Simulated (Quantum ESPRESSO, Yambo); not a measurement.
An input for Quantum ESPRESSO 7.5 (SrI2 (1T monolayer)):

```
&control
  calculation = 'nscf'
  prefix = 'x'
  outdir = 'o'
  pseudo_dir = 'pseudo'
/
&system
  ibrav = 0
  nat = 3
  ntyp = 2
  ecutwfc = 76.0
  nbnd = 204
  force_symmorphic = .true.
  noncolin = .true.
  lspinorb = .true.
/
&electrons
  conv_thr = 1e-9
  electron_maxstep = 80
  diago_full_acc = .true.
  diago_thr_init = 5e-6
/
ATOMIC_SPECIES
  Sr 87.62 Sr.upf
  I 126.9 I.upf
CELL_PARAMETERS angstrom
  4.8309600415 0.0000000001 0.0000000000
  -2.4154800209 4.1837341205 0.0000000000
  0.0000000000 0.0000000000 17.0000000000
ATOMIC_POSITIONS crystal
  Sr 0.0000000000 0.0000000000 0.5000000000
  I 0.3333333333 0.6666666667 0.6055502294
  I 0.6666666667 0.3333333333 0.3944497706
K_POINTS automatic
  6 6 1 0 0 0
```

```sh
OMP_NUM_THREADS=1 mpirun -n 4 pw.x -nk 4 -in pw.in > pw.out
```

Q: Estimate wall time and host memory on 4 MPI ranks of Arm Neoverse V1, shared host.

It took 6.3 min; on shared hardware allow 3.1 min to 13 min. Peak host memory was 4.0 GiB.

[Paths, hosts, dates, memory and timing lines, banners, echoed tables and standing remarks are left out of the program output.]

[Logs are printed without paths, hosts, clocks, repeated set-up lines and the standing remarks that a program may print on its own settings, such as how far it seeks lower states.]

[Runs of the session that timed out or met a known fault of the program may be left out.]

[Hosts, paths, dates, database ids (printed as entryN), source tags and the programs' standing remarks are cut or masked in the printed files.]
